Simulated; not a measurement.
**From PBEsol to G0W0: AsP (buckled honeycomb monolayer)**

Aim: the quasiparticle gap of AsP (buckled honeycomb monolayer), starting from PBEsol.

Program: an electronic-structure code. Level of theory: PBEsol, then G0W0 on it, plane waves, PAW. Results are calculated unless marked as measured.

**1. Set-up**

The cell holds 2 atoms: 1 P and 1 As. Cell: a = 3.273 Å, b = 3.273 Å, c = 29.700 Å, α = 90.0°, β = 90.0°, γ = 120.0°. Vacuum lies along c.

The start is a generated structure, not a measured one. The Coulomb interaction is cut off across the vacuum.

The logs state that the PAW files were generated under PBE.

**2. Relaxation**

The structure is relaxed first.

This step: DFT, PBEsol, plane waves, PAW; PAW set soft_1.

input.yaml

```yaml
crystal:
  lattice:
    - [3.2727468745, 0.0, 0.0]
    - [-1.6363734372, 2.8342819335, 0.0]
    - [0.0, 0.0, 29.7]
  atoms:
    - { symbol: P, position: [0.3333333333, 0.6666666667, 0.4791012333] }
    - { symbol: As, position: [0.6666666667, 0.3333333333, 0.5208987667] }
  periodic: [true, true, false]
kpoints:
  mp_grid: { grid: [9, 9, 1] }
hamiltonian:
  xc: pbesol
  pseudopotentials: { kind: paw, paw: { folder: soft_1 }, xc_functional: pbe }
scf:
  occupations: { method: fermi_dirac, width: 0.02 }
relax:
  f_tol: 0.01
  max_steps: 100
  cell: {}
output:
  write_density: true
  write_potential: true
  elf: true
  volumetric_format: npy
```

Command:

```
> dft run input.yaml --threads 4 --pin off --max-ram 17510MiB --backend cpu --events-out ev --progress --plain --runs-dir out
```

Numbers of over 12 decimals in the logs are rounded to 6 here.

The log of the run:

```text
Engine: dft, aarch64-unknown-linux-gnu
Pseudopotentials: kind: paw
Pseudopotential: P, paw, valence charge 5, recommended cutoff 420 eV (normal), soft_1/P.paw
Pseudopotential: As, paw, valence charge 15, recommended cutoff 420 eV (normal), soft_1/As.paw
Functional definition: PBEsol
  exchange = pbesol_x
  correlation = pbesol_c
Crystal: 2 atoms, lattice volume = 275.494 Å³
Basis set: ecut = 420 eV, 5499 PW (Γ), exchange–correlation on 48×48×400 points (8 copies of the dense FFT grid, shifted against one another)
Bands: 14, of which v1, the nominal top of the filled ones, is band 10 counted from 1 (9 counted from 0)
Symmetry: 6 space group operations
Space group: P3m1 (ITA 156), of the structure as read, at distance tolerance 6.5e-5 Å
k-points: 12 of 81 (time reversal used)
Non-local potential: P, projectors of the file, l = 0: 2, l = 1: 2, l = 2: 1
Non-local potential: As, projectors of the file, l = 0: 2, l = 1: 2, l = 2: 3, l = 3: 1
PAW form: soft (Blöchl's): semilocal exchange-correlation on the pseudo side does not see the compensation charge
PAW frozen core: P, regenerated for the run's functional, and the local potential with it (the file was generated under x = pbe(κ = 0.804, μ = 0.219515), c = pbe(β = 0.066725))
PAW frozen core: As, regenerated for the run's functional, and the local potential with it (the file was generated under x = pbe(κ = 0.804, μ = 0.219515), c = pbe(β = 0.066725))
PAW one-centre angular grid: P, 110 points (default); XC on 64 Gauss nodes
PAW one-centre angular grid: As, 590 points (default); XC on 64 Gauss nodes
Initial density: superposition of atomic densities (neutral atoms: chi_scale 0, normalization atom)
Initial wavefunctions: pseudopotential atomic-orbital guess
Functional: x = pbesol(κ = 0.804, μ = 0.123457), c = pbesol(β = 0.046)
iter 1 solved again at ethr=2.73e-3 eV; its pass at ethr=3.10e-3 eV (dr2=5.46e-1 eV) is discarded
SCF iter   1: F=—  HF=-5552.765158 eV  |F-HF|=—  |Δ(HF+E_count)|=         —  Δρ=1.42e-2  dr2=5.38e-1  ethr=2.73e-3  ⟨swp⟩=1.1  Hψ=2078  notcnv=0
preconditioner: auto → none  [insulator: Δε(μ)=1.984 eV  Ē_g=10.612 eV  σ=0.020 eV  W_gap=1.00  n_scr=16 (ndim 8)  ℏωp=7.1 eV  f_vac=0.802  D(μ)=0.00/eV (n_scr^D=0)  ε∞_Penn≈1.4]
SCF iter   2: F=—  HF=-5552.728041 eV  |F-HF|=—  |Δ(HF+E_count)|=   3.71e-2  Δρ=7.69e-3  dr2=7.10e-1  ethr=2.69e-3  ⟨swp⟩=4.5  Hψ=491  notcnv=0
SCF iter   3: F=—  HF=-5552.746007 eV  |F-HF|=—  |Δ(HF+E_count)|=   1.80e-2  Δρ=6.67e-3  dr2=8.50e-1  ethr=2.69e-3  ⟨swp⟩=4.6  Hψ=504  notcnv=0
SCF iter   4: F=—  HF=-5552.629343 eV  |F-HF|=—  |Δ(HF+E_count)|=   1.17e-1  Δρ=1.52e-3  dr2=3.44e-3  ethr=2.69e-3  ⟨swp⟩=3.4  Hψ=443  notcnv=0
SCF iter   5: F=—  HF=-5552.628051 eV  |F-HF|=—  |Δ(HF+E_count)|=   1.29e-3  Δρ=3.67e-4  dr2=4.72e-4  ethr=1.72e-5  ⟨swp⟩=4.9  Hψ=525  notcnv=0
SCF iter   6: F=—  HF=-5552.627967 eV  |F-HF|=—  |Δ(HF+E_count)|=   8.43e-5  Δρ=1.35e-4  dr2=2.36e-5  ethr=2.36e-6  ⟨swp⟩=2.8  Hψ=250  notcnv=0
SCF iter   7: F=—  HF=-5552.627949 eV  |F-HF|=—  |Δ(HF+E_count)|=   1.82e-5  Δρ=2.32e-5  dr2=6.46e-7  ethr=1.18e-7  ⟨swp⟩=2.8  Hψ=321  notcnv=0
SCF iter   8: F=—  HF=-5552.627949 eV  |F-HF|=—  |Δ(HF+E_count)|=   1.31e-7  Δρ=9.04e-6  dr2=6.12e-7  ethr=5.00e-10  ⟨swp⟩=15.8  Hψ=1732  notcnv=0
SCF iter   9: F=-5552.627948 eV  HF=-5552.627948 eV  |F-HF|=6.85e-8  |Δ(HF+E_count)|=   3.21e-7  Δρ=2.79e-6  dr2=6.11e-8  ethr=5.00e-10  ⟨swp⟩=11.8  Hψ=1403  notcnv=0
SCF 1 converged in 9 iterations: F = -5552.627948 eV  dr2 = 6.11e-8
  greatest PAW one-centre occupation: 0.999 electrons in one spin orbital (limit 2), on the As atom at site 1 (counted from 0), in its partial waves of l = 2
relax step   1: F+E_penalty+E_count = -5552.62794837 eV  Δ(F+E_penalty+E_count) = +0.000e0 eV  max|allowed force component| = 1.951e0 eV/Å  Δτ_max = 0.0000 Å  P = +5.265 N/m  Ω = 275.494 Å³  fix = [c, alpha, beta]  reactions: c +0.000 N/m  (9 SCF iters, dr2 threshold 1.00e-7 eV, accepted)
[...]
relax step   2: F+E_penalty+E_count = -5552.78161358 eV  Δ(F+E_penalty+E_count) = -1.537e-1 eV  max|allowed force component| = 1.936e-1 eV/Å  Δτ_max = 0.0436 Å  P = +2.190 N/m  Ω = 283.669 Å³  energy of the carried Pulay correction = -1.754e-4 eV  fix = [c, alpha, beta]  reactions: c +0.000 N/m  (7 SCF iters, dr2 threshold 2.00e-7 eV, accepted)
[...]
relax step   3: F+E_penalty+E_count = -5552.81049466 eV  Δ(F+E_penalty+E_count) = -2.888e-2 eV  max|allowed force component| = 7.999e-2 eV/Å  Δτ_max = 0.0056 Å  P = +0.314 N/m  Ω = 295.624 Å³  energy of the carried Pulay correction = -4.228e-4 eV  fix = [c, alpha, beta]  reactions: c +0.000 N/m  (6 SCF iters, dr2 threshold 2.00e-7 eV, accepted)
[...]
relax step   4: F+E_penalty+E_count = -5552.81118650 eV  Δ(F+E_penalty+E_count) = -6.918e-4 eV  max|allowed force component| = 1.083e-2 eV/Å  Δτ_max = 0.0010 Å  P = +0.028 N/m  Ω = 297.402 Å³  energy of the carried Pulay correction = -4.587e-4 eV  fix = [c, alpha, beta]  reactions: c +0.000 N/m  (5 SCF iters, dr2 threshold 2.00e-7 eV, accepted)
[...]
relax step   5: F+E_penalty+E_count = -5552.81119114 eV  Δ(F+E_penalty+E_count) = -4.637e-6 eV  max|allowed force component| = 3.911e-4 eV/Å  Δτ_max = 0.0003 Å  P = +0.002 N/m  Ω = 297.544 Å³  energy of the carried Pulay correction = -4.616e-4 eV  fix = [c, alpha, beta]  reactions: c +0.000 N/m  (6 SCF iters, dr2 threshold 7.33e-9 eV, accepted)
[...]
relax step   6: F+E_penalty+E_count = -5552.81185036 eV  Δ(F+E_penalty+E_count) = -6.592e-4 eV  max|allowed force component| = 8.744e-4 eV/Å  Δτ_max = 0.0000 Å  P = +0.013 N/m  Ω = 297.544 Å³  fix = [c, alpha, beta]  reactions: c +0.000 N/m  stress off target by 1.33e-2 N/m on what of the cell is left free  SCF on the basis re-selected at this cell (its energy is not comparable with the rows above)  (7 SCF iters)
basis re-selected at this cell: Δ(F+E_penalty+E_count) = -6.592e-4 eV, ΔP = +0.011 N/m vs the last step (what re-selecting the basis moved, of the pressure what is left beyond the Pulay correction that the steps carried, after the strain that the cell walked since its last selection, with what the two solves' SCF thresholds leave and, on support functions, any second-order correction that the steps lacked; it is no m [...]
SCF converged after 7 iterations
Free energy (F): -5552.811850 eV
Harris-Foulkes:  -5552.811850 eV  (|F-HF|=1.08e-10)
Internal energy: -5552.811850 eV  (E = F + TS)
E sigma→0 (E₀):  -5552.811850 eV
Fermi energy:    -4.889046 eV
--- Per-component energies (eV) ---
  E_band       = -518.429904
  E_kinetic    = 163.862083
  E_local      = -25811.554870  (includes V_loc(G=0)·N_el)
  E_nonlocal   = -358.540374
  E_hartree    = 12871.026261
  E_xc         = -140.801306
  E_vxc        = -132.947646  (∫ρ·V_xc dr)
  E_paw        = -2514.514518  (= ΣΔE_a)
  E_vpaw       = -121.301667  (= ΣTr[D̂ρ^β])
  E_aug_tail   = -0.000007  (compensation charges beyond the density's cutoff)
  E_ewald      = 10236.698356
  E_core_change = 1.012526  (= ΣΔE_core)
  E_smearing   = -0.000000  (= −TS)
  E_closure    = -0.000000  (closes the sum)
  Σ components = -5552.811850   (vs F -5552.811850, Δ=0.00e0)
--- Forces (eV/Å), atoms counted from 1 ---
  atom   1  P      0.00000000    -0.00000000     0.00087448
  atom   2  As    -0.00000000     0.00000000    -0.00087435
  max |Σ_I F_I| component: 1.29e-7 eV/Å
--- 2D stress c σ (N/m, compression-positive) ---
        0.013297       0.000000       0.000000
       -0.000000       0.013297       0.000000
        0.000000       0.000000       0.000000
  P = ½ c Tr σ = 0.0133 N/m
--- Band table (eV; the first three rows and the last of 12) ---
  k-point 0: bands = [... 6 lower, -12.5823, -6.3582, -5.7187, -5.7187, -2.8253, -1.9362, -1.9362, -0.6943]
  k-point 1: bands = [... 6 lower, -12.4946, -7.1533, -6.2531, -6.1157, -2.6651, -1.4990 (-1.4990°), -1.4078, -0.4136]
  k-point 2: bands = [... 6 lower, -12.4240, -9.0695, -6.8465, -6.0599, -3.6061, -0.8808 (-0.8808°), -0.8050, 0.0927]
  k-point 11: bands = [... 6 lower, -15.2709, -10.7544, -7.7390, -7.6632, -3.8027, -0.7761, -0.6392, 2.5275]
  ° read free of the cell's end (the report's vacuum.weakly_bound_levels)
--- Relaxed structure (5 steps of the walk, 5 accepted, 1 SCFs on fresh bases) ---
  F+E_penalty+E_count = -5552.81185036 eV   max|allowed force component| = 8.744e-4 eV/Å   (the final SCF, on the basis selected at the relaxed cell)
  cell:  # Å, volume = 297.5438 Å³
    - [3.401198, -3.000048233816175e-11, 0]
    - [-1.700599, 2.945524, 0]
    - [0, 0, 29.7]
  atoms:
    - { symbol: P, position: [0.333333, 0.666667, 0.477781] }
    - { symbol: As, position: [0.666667, 0.333333, 0.522219] }
```

It took 8.2 s on 4 threads of Arm Neoverse V1, shared host; peak memory 0.52 GiB; 30 s of CPU time.

Relaxation path:

```csv
step,energy less that of the first step (eV),largest force component (eV/Å),volume (Å³)
1,0.0000,1.9509,275.49
2,-0.1537,0.1936,283.67
3,-0.1825,0.0800,295.62
4,-0.1832,0.0108,297.40
5,-0.1832,0.0004,297.54
6*,-0.1839,0.0009,297.54
```

Relaxation steps marked * repeat the geometry before them on a plane-wave basis chosen anew for their cell, so energy and pressure can jump there.

Forces are held to the 6 operations that the run works with; a distortion that breaks them can't arise in this run.

```csv
cell as run,before,after,change
a (Å),3.273,3.401,+3.9 %
b (Å),3.273,3.401,+3.9 %
```

The atoms that moved most (Å, along periodic axes as changes of fractional coordinates times the final cell, across vacuum about the mean position):

```csv
atom,dx,dy,dz,length
P1,0.000,0.000,-0.039,0.039
As2,0.000,0.000,0.039,0.039
```

The relaxed structure:

```
P As
1.0
     3.40120    0.00000    0.00000
    -1.70060    2.94552    0.00000
     0.00000    0.00000   29.70000
P As
1 1
Cartesian
  0.0000 1.9637 14.1901
  1.7006 0.9818 15.5099
```

**3. Bands along the symmetry lines**

Levels along a band path and on the mesh show where this functional puts the band edges.

The cell differs from the one that the last finished run ended in (c 29.700 → 25.800 Å).

input.yaml

```yaml
crystal:
  lattice:
    - [3.4011980971, 0.0, 0.0]
    - [-1.7005990485, 2.9455239554, 0.0]
    - [0.0, 0.0, 25.8]
  atoms:
    - { symbol: P, position: [0.3333333333, 0.6666666667, 0.4744223159] }
    - { symbol: As, position: [0.6666666667, 0.3333333333, 0.5255776841] }
  periodic: [true, true, false]
kpoints:
  mp_grid: { grid: [6, 6, 1] }
  band_path:
    path:
      - [0, 0, 0]
      - [0.5, 0, 0]
      - [0.3333333333333, 0.3333333333333, 0]
      - [0, 0, 0]
    npoints: 10
hamiltonian:
  xc: pbesol
  pseudopotentials: { kind: paw, paw: { folder: soft_1 }, xc_functional: pbe }
scf:
  occupations: { method: fermi_dirac, width: 0.02 }
  n_extra_bands: 4
output:
  eigenvalues: true
  forces: true
  stress: true
  write_density: true
  write_potential: true
  elf: true
  volumetric_format: npy
```

The log of the run:

```text
[...]
Crystal: 2 atoms, lattice volume = 258.472 Å³
Basis set: ecut = 420 eV, 5091 PW (Γ), exchange–correlation on 48×48×360 points (8 copies of the dense FFT grid, shifted against one another)
Bands: 14, of which v1, the nominal top of the filled ones, is band 10 counted from 1 (9 counted from 0)
Symmetry: 6 space group operations
[...]
k-points: 7 of 36 (time reversal used)
[...]
SCF iter   9: F=-5552.786841 eV  HF=-5552.786841 eV  |F-HF|=1.02e-8  |Δ(HF+E_count)|=   5.98e-8  Δρ=1.60e-6  dr2=1.46e-8  ethr=5.00e-10  ⟨swp⟩=16.9  Hψ=902  notcnv=0
SCF 1 converged in 9 iterations: F = -5552.786841 eV  dr2 = 1.46e-8
[...]
NSCF: frozen V_eff on 31 k-points
WARN: The output density's exchange-correlation potential varies sharply where the density is thin. Do not read a vacuum level from v_tot or v_xc, or from such a field of the output density. On a cell that repeats whose density bears no net charge and no dipole along the vacuum's axis use v_es (v_loc + v_h of the components); under efield.dipole_correction with no amplitude use v_es + v_field, which holds any externa [...]
SCF converged after 9 iterations
Free energy (F): -5552.786841 eV
[...]
Internal energy: -5552.786841 eV  (E = F + TS)
E sigma→0 (E₀):  -5552.786841 eV
Fermi energy:    -4.875246 eV
[...]
--- Forces (eV/Å), atoms counted from 1 ---
  atom   1  P      0.00000000     0.00000000     0.03844661
  atom   2  As    -0.00000000    -0.00000000    -0.03846186
  max |Σ_I F_I| component: 1.53e-5 eV/Å
--- 2D stress c σ (N/m, compression-positive) ---
        0.168605      -0.000000       0.000000
       -0.000000       0.168605       0.000000
        0.000000       0.000000       0.000000
  P = ½ c Tr σ = 0.1686 N/m
--- Band table (eV; the first three rows and the last of 7) ---
  k-point 0: bands = [... 6 lower, -12.5694, -6.3485, -5.7030, -5.7030, -2.8134, -1.9223, -1.9223, -0.6890]
  k-point 1: bands = [... 6 lower, -12.4101, -8.1660, -6.4628, -6.1366, -3.1228, -1.1343 (-1.1343°), -0.8386, -0.1145]
  k-point 2: bands = [... 6 lower, -13.1475, -9.7484, -7.4393, -6.3120, -4.0255, -1.7662, -0.6997, 0.9991]
  k-point 6: bands = [... 6 lower, -15.2556, -10.7406, -7.7268, -7.6507, -3.7906, -0.7658, -0.6284, 2.5366]
  ° read free of the cell's end (the report's vacuum.weakly_bound_levels)
```

Run time: 2.2 s. Hardware: 4 threads; peak memory 0.46 GiB.

Numbers from this step:

| Item | Value |
| --- | --- |
| filled bands | 10 |
| gap | 1.678 eV |
| valence top at | Γ |
| conduction bottom at | k = (0.000, 0.333, 0.000) |
| least direct gap | 2.149 eV |
| cell height | 25.80 Å |
| thickness between outer atoms | 1.320 Å |
| ionisation potential (top face) | 5.468 eV |
| electron affinity (top face) | 3.791 eV |

Over mesh and path the gap is 1.678 eV, from k = Γ to k = (0.000, 0.333, 0.000). The least direct gap found is 2.149 eV, at k = (0.300, 0.000, 0.000). The program's warnings for this run: xc potential rough in thin density.

The electronic bands at the labelled points (eV, zero at the top of the highest nominally filled band):

```csv
point,band 7,band 8,band 9,band 10,band 11,band 12,band 13,band 14
Γ,-6.87,-0.65,0.00,0.00,2.89,3.78,3.78,5.01
halfway,-6.78,-3.69,-1.30,-0.34,1.92,4.71,4.92,5.98
M,-9.05,-3.45,-2.11,-1.61,1.95,3.22,4.94,6.25
halfway,-9.10,-4.13,-2.64,-1.57,2.69,4.00,4.51,6.76
K,-9.55,-5.04,-2.02,-1.95,1.91,4.94,5.07,8.24
halfway,-6.92,-3.69,-2.56,-0.30,3.06,3.88,5.36,6.34
Γ,-6.87,-0.65,0.00,0.00,2.89,3.78,3.78,5.01
```

The electronic bands as a text plot (rows in eV, shown from -8.0 to 5.0 only):

```
    4.7 |+    +++++++++++++++++++++++++++++++              ++   +
    4.2 |   ++++    ++             +         ++       +++    +++
    3.7 |+++          ++++        +            +++++++   ++++++++
    3.1 |+++++            +++++++++            ++++++++++++++++++
    2.6 |     ++               +   ++        ++
    2.0 |       ++++    +++++++      ++++++++
    1.5 |           ++++
    0.9 |
    0.4 |
   -0.1 |*****  ****                                *****    ****
   -0.7 |*******    ****                       *****     ********
   -1.2 |   **  ****    ****                 **          ****
   -1.8 |           ******  *****************         ***
   -2.3 |     **          ********   ****  **       **   **
   -2.8 |       **                ***        **
   -3.4 |                 ********             *****  ***
   -3.9 |         ********        **           *******
   -4.5 |                           **       **
   -5.0 |                             *******
   -5.6 |
   -6.1 |
   -6.6 |***********                                  ***********
   -7.2 |           **                            ****
   -7.7 |             **
         Γ                   M           K                      Γ
```

ELF in the ca plane at fractional y = 0.333, with atoms of As within 0.2 Å of it. It is the smooth field of the valence electrons, not physical close to the nuclei.

Ten even steps from '0' (0.00) to '9' (0.90), each cell a mean:
```
00000000000000001234566667887420000000000000
00000000000000000001355336899852000000000000
00000000000000000001244113899863100000000000
00000000000000000001244214899862100000000000
00000000000000000112466557898631000000000000
00000000000000012456677666764210000000000000
00000000000000025788776432210000000000000000
00000000000000135788765421000000000000000000
00000000000000013677776555432100000000000000
```
Columns run along c (16.0 Å, from fractional 0.19 to 0.81 of the cell), rows up along a (3.4 Å). Atoms in or near the plane, at fractional coordinates: As at (0.53, 0.67).

Electrostatic potential energy in the ca plane at fractional y = 0.333, with atoms of As within 0.2 Å of it. With pseudopotentials it is smooth inside the atoms' cores, unlike the true potential.

Values in eV, 5 rows by 16 columns, each cell a mean:
```
  0   0   0   0   0   0  -1  -5 -15 -12  -1   0   0   0   0   0
  0   0   0   0   0   0  -1  -7  -7 -10  -2   0   0   0   0   0
  0   0   0   0   0   0  -1  -5 -14 -12  -1   0   0   0   0   0
  0   0   0   0   0   0  -2  -9  -7  -4  -1   0   0   0   0   0
  0   0   0   0   0   0  -2  -9  -6  -3  -1   0   0   0   0   0
```
Columns run along c (16.0 Å, from fractional 0.19 to 0.81 of the cell; values clipped at the 3rd and 97th percentile), rows up along a (3.4 Å). Atoms in or near the plane, at fractional coordinates: As at (0.53, 0.67).

(Part 1 of 2 ends here.)

[Paths, hosts, dates, memory and timing lines, banners, echoed tables and standing remarks are left out of the program output.]

[Logs are printed without paths, hosts, clocks, repeated set-up lines and the standing remarks that a program may print on its own settings, such as how far it seeks lower states.]

[Runs of the session that timed out or met a known fault of the program may be left out.]

[Cells called generated may have been cut or substituted from an entry of the Crystallography Open Database or the Materials Project.]

[Hosts, paths, dates, database ids (printed as entryN), source tags and the programs' standing remarks are cut or masked in the printed files.]
